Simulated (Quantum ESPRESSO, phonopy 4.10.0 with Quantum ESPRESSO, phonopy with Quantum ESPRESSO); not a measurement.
**C, 4 layers: zone-centre modes from displaced atoms**

Is this structure of C, 4 layers stable at the zone centre?

Calculated with Quantum ESPRESSO 7.5; DFT LDA, plane waves, GBRV ultrasoft pseudopotentials (first level).

This is a report of a sequence of runs, with most program output left out.

**1. The starting structure**

The cell holds 8 atoms: 8 C. Cell: a = 2.460 Å, b = 2.460 Å, c = 25.050 Å, α = 90.0°, β = 90.0°, γ = 120.0°. Vacuum lies along c.

Coordinates:

```cif
data_structure
_symmetry_space_group_name_H-M 'P 1'
_symmetry_Int_Tables_number 1
_cell_length_a 2.4600
_cell_length_b 2.4600
_cell_length_c 25.0500
_cell_angle_alpha 90.000
_cell_angle_beta 90.000
_cell_angle_gamma 120.000
_cell_volume 131.28
loop_
_atom_site_label
_atom_site_type_symbol
_atom_site_fract_x
_atom_site_fract_y
_atom_site_fract_z
_atom_site_occupancy
C1 C 0.00000 0.00000 0.29940 1
C2 C 0.33333 0.66667 0.29940 1
C3 C 0.00000 0.00000 0.43313 1
C4 C 0.66667 0.33333 0.43313 1
C5 C 0.00000 0.00000 0.56687 1
C6 C 0.33333 0.66667 0.56687 1
C7 C 0.00000 0.00000 0.70060 1
C8 C 0.66667 0.33333 0.70060 1
```

**2. The level's own cell, Quantum ESPRESSO LDA**

A level has its own equilibrium cell, which is sought here; levels that aren't relaxed below take the first one's cell. Plane waves with GBRV ultrasoft potentials: the basis doesn't move with the atoms and converges with the cutoff.

Input file relax.py:

```python
import os
import numpy as np
from ase.io import read, write
from ase.calculators.espresso import Espresso, EspressoProfile
from ase.constraints import FixSymmetry
from ase.optimize import BFGS
from ase.filters import FrechetCellFilter

def calculator(label):
    return Espresso(profile=EspressoProfile(command='mpirun -n 8 pw.x -nk 8', pseudo_dir=os.path.abspath('pseudo')), directory=label,
                    pseudopotentials={'C': 'C.upf'}, kpts=(12, 12, 1),
                    input_data=dict(ecutwfc=61.0, ecutrho=366.0, occupations='smearing', smearing='fd', degauss=0.00735, conv_thr=1e-10,
                                    mixing_beta=0.7, electron_maxstep=200, tprnfor=True, tstress=True))

atoms = read('POSCAR')
atoms.set_constraint(FixSymmetry(atoms, symprec=1e-3))
atoms.calc = calculator('relax')
opt = BFGS(FrechetCellFilter(atoms, mask=[1, 1, 0, 0, 0, 1]), trajectory='relax.traj')
if not opt.run(fmax=0.002, steps=80):
    raise RuntimeError('relaxation not converged')
print('cell', atoms.cell.cellpar().round(4), 'volume per atom', round(atoms.get_volume() / len(atoms), 4))
```

Input file POSCAR:

```
C 
 1.0000000000000000
     1.2300000000000000   -2.1304224933097191    0.0000000000000000
     1.2300000000000000    2.1304224933097191    0.0000000000000000
     0.0000000000000000    0.0000000000000000   25.0500000000000007
 C  
   8
Direct
 -0.0000000000000000  0.0000000000000000  0.2994011976047904
  0.3333333333333333  0.6666666666666666  0.2994011976047904
 -0.0000000000000000  0.0000000000000000  0.4331337325349301
  0.6666666666666667  0.3333333333333334  0.4331337325349301
 -0.0000000000000000  0.0000000000000000  0.5668662674650699
  0.3333333333333333  0.6666666666666666  0.5668662674650699
 -0.0000000000000000  0.0000000000000000  0.7005988023952097
  0.6666666666666667  0.3333333333333334  0.7005988023952097
```

Launch:

```bash
> python relax.py
```

The job ended after 3.8 min (8 MPI ranks of Arm Neoverse V2, shared host; 29 min of CPU time).

Step by step:

| step | energy less that of the first step (eV) | largest force (eV/Å) | volume (Å³) |
| --- | --- | --- | --- |
| 1 | 0.0000 | 0.0175 | 131.28 |
| 2 | -0.0051 | 0.0111 | 131.08 |
| 3 | -0.0218 | 0.0252 | 129.60 |
| 4 | -0.0219 | 0.0150 | 129.62 |
| 5 | -0.0219 | 0.0060 | 129.62 |
| 6 | -0.0219 | 0.0080 | 129.62 |
| 7 | -0.0219 | 0.0151 | 129.61 |
| 8 | -0.0219 | 0.0223 | 129.60 |
| 9 | -0.0219 | 0.0307 | 129.59 |
| 10 | -0.0221 | 0.0315 | 129.59 |
| 11 | -0.0221 | 0.0195 | 129.60 |
| 12 | -0.0221 | 0.0057 | 129.61 |
| 13 | -0.0221 | 0.0037 | 129.62 |
| 14 | -0.0221 | 0.0041 | 129.62 |
| 15 | -0.0221 | 0.0058 | 129.62 |
| 16 | -0.0221 | 0.0093 | 129.63 |
| 17 | -0.0221 | 0.0143 | 129.63 |
| 18 | -0.0223 | 0.0188 | 129.64 |
| 19 | -0.0223 | 0.0183 | 129.64 |
| 20 | -0.0225 | 0.0101 | 129.63 |
| 21 | -0.0225 | 0.0023 | 129.62 |
| 22 | -0.0225 | 0.0002 | 129.62 |

| cell as run | before | after | change |
| --- | --- | --- | --- |
| a (Å) | 2.460 | 2.444 | -0.6 % |
| b (Å) | 2.460 | 2.444 | -0.6 % |

The atoms that moved most (Å, along periodic axes as changes of fractional coordinates times the final cell, across vacuum about the mean position):

| atom | dx | dy | dz | length |
| --- | --- | --- | --- | --- |
| C7 | 0.000 | 0.000 | -0.052 | 0.052 |
| C1 | 0.000 | 0.000 | 0.052 | 0.052 |
| C2 | 0.000 | 0.000 | 0.051 | 0.051 |
| C8 | 0.000 | 0.000 | -0.051 | 0.051 |
| C6 | 0.000 | 0.000 | -0.011 | 0.011 |
| C4 | 0.000 | 0.000 | 0.011 | 0.011 |
| C3 | 0.000 | 0.000 | 0.011 | 0.011 |
| C5 | 0.000 | 0.000 | -0.011 | 0.011 |

The relaxed structure:

```
C
1.0
     1.22216   -2.11685    0.00000
     1.22216    2.11685    0.00000
     0.00000    0.00000   25.05000
C
8
Direct
  0.00000 0.00000 0.30147
  0.33333 0.66667 0.30144
  0.00000 0.00000 0.43357
  0.66667 0.33333 0.43358
  0.00000 0.00000 0.56643
  0.33333 0.66667 0.56642
  0.00000 0.00000 0.69853
  0.66667 0.33333 0.69856
```

Numbers from this step:

- area per atom: 0.647 Å²

The cutoff is raised for this step, since the stress converges more slowly than the forces and a low one would shrink the cell.

**3. Displaced cells, Quantum ESPRESSO LDA (own cell)**

At the zone centre all cells move alike, so single atoms of the unit cell are moved, by 0.02 Å along the few directions that symmetry leaves unlike. In this tall cell the chosen directions point almost along c, so the in-plane shifts are only some thousandths of an Å and the in-plane and shear modes carry more noise.

Input file forces.py:

```python
import os
import numpy as np
from ase.io import read, write
from ase.calculators.espresso import Espresso, EspressoProfile
from glob import glob

def calculator(label):
    return Espresso(profile=EspressoProfile(command='mpirun -n 8 pw.x -nk 8', pseudo_dir=os.path.abspath('pseudo')), directory=label,
                    pseudopotentials={'C': 'C.upf'}, kpts=(12, 12, 1),
                    input_data=dict(ecutwfc=45.0, ecutrho=270.0, occupations='smearing', smearing='fd', degauss=0.00735, conv_thr=1e-10,
                                    mixing_beta=0.7, electron_maxstep=200, tprnfor=True, tstress=False))

forces = []
for name in sorted(glob('POSCAR-*')):
    atoms = read(name, format='vasp')
    atoms.calc = calculator(name.replace('POSCAR', 'disp'))
    forces.append(atoms.get_forces())
    print(name, 'energy', round(atoms.get_potential_energy(), 6), 'eV  largest force', round(float(abs(forces[-1]).max()), 5), 'eV/A', flush=True)
np.save('forces.npy', np.array(forces))
```

Input file POSCAR:

```
C 
 1.0000000000000000
     1.2221632122568680   -2.1168487787704815    0.0000000000000000
     1.2221632122568680    2.1168487787704815    0.0000000000000000
     0.0000000000000000    0.0000000000000000   25.0500000000000007
 C  
   8
Direct
 -0.0000000000000000  0.0000000000000000  0.3014685000000000
  0.3333333333333333  0.6666666666666666  0.3014378000000000
 -0.0000000000000000  0.0000000000000000  0.4335743000000000
  0.6666666666666666  0.3333333333333333  0.4335845000000000
 -0.0000000000000000  0.0000000000000000  0.5664257000000000
  0.3333333333333333  0.6666666666666666  0.5664155000000000
 -0.0000000000000000  0.0000000000000000  0.6985315000000000
  0.6666666666666666  0.3333333333333333  0.6985622000000000
```

Input file displace.py:

```python
import phonopy
from phonopy.interface.calculator import read_crystal_structure, write_supercells_with_displacements

cell, info = read_crystal_structure('POSCAR', interface_mode='vasp')
ph = phonopy.Phonopy(cell, supercell_matrix=[1, 1, 1], primitive_matrix='P')
ph.generate_displacements(distance=0.02)
write_supercells_with_displacements('vasp', ph.supercell, ph.supercells_with_displacements)
ph.save('phonopy_disp.yaml')
print(len(ph.supercells_with_displacements), 'displaced supercells of', len(ph.supercell), 'atoms')
```

Launch:

```bash
> python displace.py
> python forces.py
```

Wall time 2.1 min (8 MPI ranks); 17 min of CPU time.

The largest force component is 0.35 eV/Å. The forces are taken at 45 Ry, well under the cutoff of the relaxation, so they carry a larger basis error.

**4. From forces to phonons, Quantum ESPRESSO LDA (own cell)**

Forces over shifts give the constants, symmetry fills in the rest, and the drift of the forces is removed so that the acoustic modes vanish at Γ.

Input file phonons.py:

```python
import numpy as np
import phonopy

ph = phonopy.load('phonopy_disp.yaml', produce_fc=False, is_nac=False)
f = np.load('forces.npy')
ph.forces = f - f.mean(axis=1, keepdims=True)
ph.produce_force_constants()
ph.symmetrize_force_constants()
ph.run_qpoints([[0, 0, 0]])
print('THz', np.round(ph.qpoints.frequencies[0], 3))
ph.set_irreps([0, 0, 0], degeneracy_tolerance=0.05)
ph.show_irreps()
```

Launch:

```bash
> python phonons.py
```

Numbers from this step:

```yaml
highest_optical_zone_centre_mode_no_lo_to_term: 1587 cm⁻¹
lowest_optical_zone_centre_mode: 12.35 cm⁻¹
```

No LO-TO term; unit eigenvectors of the mass-weighted matrix. Modes at Γ:

| mode | frequency (cm⁻¹) |
| --- | --- |
| 1 | 0.0 |
| 2 | 0.0 |
| 3 | 0.0 |
| 4 | 12.3 |
| 5 | 12.3 |
| 6 | 25.9 |
| 7 | 25.9 |
| 8 | 34.7 |
| 9 | 34.7 |
| 10 | 44.2 |
| 11 | 82.3 |
| 12 | 103.3 |
| 13 | 887.5 |
| 14 | 890.2 |
| 15 | 894.8 |
| 16 | 894.9 |
| 17 | 1571.6 |
| 18 | 1571.6 |
| 19 | 1571.6 |
| 20 | 1571.6 |
| 21 | 1586.3 |
| 22 | 1586.3 |
| 23 | 1587.5 |
| 24 | 1587.5 |

Displacements in mode 5 (12.3 cm⁻¹), the largest set to 1:
```
C1  -1.00  0.05  0.00
C2  -1.00  0.05  0.00
C3  -0.45  0.02  0.00
C4  -0.45  0.02  0.00
C5   0.45 -0.02  0.00
C6   0.45 -0.02  0.00
C7   1.00 -0.05  0.00
C8   1.00 -0.05  0.00
```

Displacements in mode 21 (1586.3 cm⁻¹), the largest set to 1:
```
C1  -0.05  0.00  0.00
C2   0.05  0.00  0.00
C3  -1.00  0.00  0.00
C4   1.00  0.00  0.00
C5   1.00  0.00  0.00
C6  -1.00  0.00  0.00
C7   0.05  0.00  0.00
C8  -0.05  0.00  0.00
```

The lowest optical mode at Γ lies at 12 cm⁻¹. The 9 lowest optical modes, in which whole layers slide or breathe, lie at 12, 26, 35, 44, 82 and 103 cm⁻¹.

**5. The level's own cell, Quantum ESPRESSO PBEsol**

The potential files change with the level, under the same file names as before.

This step: DFT PBEsol, plane waves, GBRV ultrasoft pseudopotentials (Quantum ESPRESSO 7.5).

relax.py, as its differences from that of step 2:

```diff
@@ -10,3 +10,3 @@
     return Espresso(profile=EspressoProfile(command='mpirun -n 8 pw.x -nk 8', pseudo_dir=os.path.abspath('pseudo')), directory=label,
-                    pseudopotentials={'C': 'C.upf'}, kpts=(12, 12, 1),
+                    pseudopotentials={'C': 'C.upf'}, kpts=(15, 15, 1),
                     input_data=dict(ecutwfc=61.0, ecutrho=366.0, occupations='smearing', smearing='fd', degauss=0.00735, conv_thr=1e-10,
```

POSCAR is that of step 3.

Launch:

```bash
> python relax.py
```

Elapsed: 5.6 min, on 8 MPI ranks.

The steps of the relaxation (22 of 23):

| step | energy less that of the first step (eV) | largest force (eV/Å) | volume (Å³) |
| --- | --- | --- | --- |
| 1 | 0.0000 | 0.0314 | 129.62 |
| 2 | -0.0048 | 0.0300 | 129.81 |
| 3 | -0.0209 | 0.0328 | 131.18 |
| 4 | -0.0210 | 0.0307 | 131.20 |
| 5 | -0.0214 | 0.0428 | 131.32 |
| 6 | -0.0221 | 0.0637 | 131.42 |
| 7 | -0.0238 | 0.0983 | 131.55 |
| 8 | -0.0266 | 0.1268 | 131.62 |
| 9 | -0.0308 | 0.1241 | 131.55 |
| 10 | -0.0340 | 0.0710 | 131.34 |
| 11 | -0.0348 | 0.0357 | 131.20 |
| 13 | -0.0350 | 0.0339 | 131.18 |
| 14 | -0.0352 | 0.0453 | 131.18 |
| 15 | -0.0357 | 0.0655 | 131.20 |
| 16 | -0.0367 | 0.0929 | 131.24 |
| 17 | -0.0383 | 0.0973 | 131.29 |
| 18 | -0.0402 | 0.0600 | 131.30 |
| 19 | -0.0413 | 0.0065 | 131.27 |
| 20 | -0.0416 | 0.0236 | 131.24 |
| 21 | -0.0417 | 0.0212 | 131.22 |
| 22 | -0.0418 | 0.0088 | 131.21 |
| 23 | -0.0418 | 0.0013 | 131.21 |

| cell as run | before | after | change |
| --- | --- | --- | --- |
| a (Å) | 2.444 | 2.459 | +0.6 % |
| b (Å) | 2.444 | 2.459 | +0.6 % |

The atoms that moved most (Å, along periodic axes as changes of fractional coordinates times the final cell, across vacuum about the mean position):

| atom | dx | dy | dz | length |
| --- | --- | --- | --- | --- |
| C1 | 0.000 | 0.000 | -0.494 | 0.494 |
| C7 | 0.000 | 0.000 | 0.494 | 0.494 |
| C2 | 0.000 | 0.000 | -0.494 | 0.494 |
| C8 | 0.000 | 0.000 | 0.494 | 0.494 |
| C6 | 0.000 | 0.000 | 0.163 | 0.163 |
| C4 | 0.000 | 0.000 | -0.163 | 0.163 |
| C3 | 0.000 | 0.000 | -0.163 | 0.163 |
| C5 | 0.000 | 0.000 | 0.163 | 0.163 |

Final coordinates:

```xyz
8
Lattice="1.2296 -2.1298 0.0000 1.2296 2.1298 0.0000 0.0000 0.0000 25.0500" Properties=species:S:1:pos:R:3
C     0.0000    0.0000    7.0575
C     1.2296    0.7099    7.0572
C     0.0000    0.0000   10.6978
C     1.2296   -0.7099   10.6979
C     0.0000    0.0000   14.3522
C     1.2296    0.7099   14.3521
C     0.0000    0.0000   17.9925
C     1.2296   -0.7099   17.9928
```

Worked out from the results:

* area per atom: 0.655 Å²

The cutoff is raised for this step, since the stress converges more slowly than the forces and a low one would shrink the cell.

**6. Displaced cells, Quantum ESPRESSO PBEsol (own cell)**

In this tall cell the chosen directions point almost along c, so the in-plane shifts are only some thousandths of an Å and the in-plane and shear modes carry more noise.

forces.py, as its differences from that of step 3:

```diff
@@ -8,3 +8,3 @@
     return Espresso(profile=EspressoProfile(command='mpirun -n 8 pw.x -nk 8', pseudo_dir=os.path.abspath('pseudo')), directory=label,
-                    pseudopotentials={'C': 'C.upf'}, kpts=(12, 12, 1),
+                    pseudopotentials={'C': 'C.upf'}, kpts=(15, 15, 1),
                     input_data=dict(ecutwfc=45.0, ecutrho=270.0, occupations='smearing', smearing='fd', degauss=0.00735, conv_thr=1e-10,
```

Input file POSCAR:

```
C 
 1.0000000000000000
     1.2296470848215402   -2.1298112262898639    0.0000000000000000
     1.2296470848215402    2.1298112262898639    0.0000000000000000
     0.0000000000000000    0.0000000000000000   25.0500000000000007
 C  
   8
Direct
 -0.0000000000000000  0.0000000000000000  0.2817363000000000
  0.3333333333333333  0.6666666666666666  0.2817244000000000
 -0.0000000000000000  0.0000000000000000  0.4270588000000000
  0.6666666666666666  0.3333333333333333  0.4270621000000001
 -0.0000000000000000  0.0000000000000000  0.5729412000000000
  0.3333333333333333  0.6666666666666666  0.5729379000000000
 -0.0000000000000000  0.0000000000000000  0.7182636999999999
  0.6666666666666666  0.3333333333333333  0.7182756000000000
```

displace.py is that of step 3.

Launch:

```bash
> python displace.py
> python forces.py
```

It took 3.1 min on 8 MPI ranks.

The largest force component is 0.34 eV/Å. The forces are taken at 45 Ry, well under the cutoff of the relaxation, so they carry a larger basis error.

**7. Force constants by phonopy, Quantum ESPRESSO PBEsol (own cell)**

phonons.py is that of step 4.

Launch:

```bash
> python phonons.py
```

Worked out from the results:

```
highest optical zone-centre mode (no LO-TO term) : 1565 cm⁻¹
lowest optical zone-centre mode                  : 6.83 cm⁻¹
```

No LO-TO term; unit eigenvectors of the mass-weighted matrix. Modes at Γ:

| mode | frequency (cm⁻¹) |
| --- | --- |
| 1 | 0.0 |
| 2 | 0.0 |
| 3 | 0.0 |
| 4 | 6.8 |
| 5 | 6.8 |
| 6 | 16.3 |
| 7 | 16.3 |
| 8 | 20.0 |
| 9 | 21.7 |
| 10 | 21.7 |
| 11 | 37.8 |
| 12 | 47.4 |
| 13 | 874.5 |
| 14 | 875.4 |
| 15 | 877.1 |
| 16 | 877.1 |
| 17 | 1556.7 |
| 18 | 1556.7 |
| 19 | 1556.7 |
| 20 | 1556.7 |
| 21 | 1564.9 |
| 22 | 1564.9 |
| 23 | 1565.4 |
| 24 | 1565.4 |

The highest optical mode goes from 1587 cm⁻¹ in the first level to 1565 cm⁻¹, in a cell 1.2 % larger, which alone would push it that way. The 9 lowest optical modes, in which whole layers slide or breathe, lie at 7, 16, 20, 22, 38 and 47 cm⁻¹.

**8. Side by side: Quantum ESPRESSO LDA GBRV ultrasoft 45 (own cell) and Quantum ESPRESSO PBEsol GBRV ultrasoft 45 (own cell)**

Modes are matched by rank at each shared wavevector, so modes of unlike symmetry can be paired where their order differs.

Worked out from the results:

```
root-mean-square difference : 21.86 cm⁻¹
largest difference          : 55.89 cm⁻¹
```

The 12 of 21 modes that differ most. Frequencies side by side:

| q (reciprocal lattice) | mode | Quantum ESPRESSO LDA GBRV ultrasoft 45 (own cell) (cm⁻¹) | Quantum ESPRESSO PBEsol GBRV ultrasoft 45 (own cell) (cm⁻¹) |
| --- | --- | --- | --- |
| 0 0 0 | 10 | 44.16 | 21.66 |
| 0 0 0 | 11 | 82.28 | 37.8 |
| 0 0 0 | 12 | 103.3 | 47.44 |
| 0 0 0 | 15 | 894.8 | 877.1 |
| 0 0 0 | 16 | 894.9 | 877.1 |
| 0 0 0 | 17 | 1572 | 1557 |
| 0 0 0 | 19 | 1572 | 1557 |
| 0 0 0 | 20 | 1572 | 1557 |
| 0 0 0 | 21 | 1586 | 1565 |
| 0 0 0 | 22 | 1586 | 1565 |
| 0 0 0 | 23 | 1587 | 1565 |
| 0 0 0 | 24 | 1587 | 1565 |

The largest difference on the solved modes is 55.9 cm⁻¹, 3.5 % of the first level's highest frequency, between 103 and 47 cm⁻¹ as paired by rank.

**9. The ladder**

Results and cost are set side by side.

Optical modes at the zone centre, no LO-TO term; the CPU times of displaced-cell rows hold their relaxation where they had one. Levels:

| level | volume (Å³/atom) | highest (cm⁻¹) | median (cm⁻¹) | lowest optical (cm⁻¹) | imaginary modes | CPU time (s) |
| --- | --- | --- | --- | --- | --- | --- |
| Quantum ESPRESSO LDA GBRV ultrasoft 45 (own cell) | 16.2 | 1588 | 890.2 | 12.3 | 0 | 2766 |
| Quantum ESPRESSO PBEsol GBRV ultrasoft 45 (own cell) | 16.4 | 1565 | 875.4 | 6.8 | 0 | 4112 |

The highest mode spans 1565.4 to 1587.5 cm⁻¹ over the rows.

**10. Summary of results**

| Property | Result |
| --- | --- |
| space group after relaxation | P-3m1 |
| highest and lowest optical mode, Quantum ESPRESSO LDA GBRV ultrasoft 45 (own cell) | 1588 and 12 cm⁻¹ |
| highest and lowest optical mode, Quantum ESPRESSO PBEsol GBRV ultrasoft 45 (own cell) | 1565 and 7 cm⁻¹ |
| highest optical zone-centre mode (no LO-TO term) (first level) | 1587 cm⁻¹ |

**Reading.** With Quantum ESPRESSO LDA the optical modes of C at the zone centre run from 12 to 1587 cm⁻¹, so it is stable at Γ. Each in its own relaxed cell, Quantum ESPRESSO PBEsol GBRV ultrasoft 45 misses Quantum ESPRESSO LDA GBRV ultrasoft 45 by 1.4 % of its highest frequency (root mean square). The rigid-layer modes lie at 12, 26, 35, 44, 82 and 103 cm⁻¹ with LDA; 7, 16, 20, 22, 38 and 47 cm⁻¹ with PBEsol. The shear modes among them rest on in-plane shifts of a few thousandths of an Å and are less sure than the breathing modes. The levels ran on unlike k meshes (12×12×1 and 15×15×1), which enters the differences in a metal. Where modes are paired by rank, a crossing of modes can hide larger changes than these shares show. No row of the table has an imaginary mode at the zone centre; other wavevectors were not solved. These are harmonic frequencies at zero temperature: anharmonic shifts and linewidths and thermal expansion are left out. The sheet is repeated along c with vacuum between and no cut of the Coulomb interaction. In a metal the frequencies hang on the k mesh and the smearing, most of all near Kohn anomalies. The slab follows the bulk's usual stacking. Volumes include the vacuum, so their changes are changes of area. Without a dispersion term the binding between layers is left to the functional's own error: LDA binds by chance, gradient-corrected functionals hardly bind.

[Host names and launcher messages were left out of these logs when they were recorded.]

[Logs are printed without paths, hosts, clocks, repeated set-up lines and the standing remarks that a program may print on its own settings, such as how far it seeks lower states.]

[Hosts, paths, dates, database ids (printed as entryN), source tags and the programs' standing remarks are cut or masked in the printed files.]
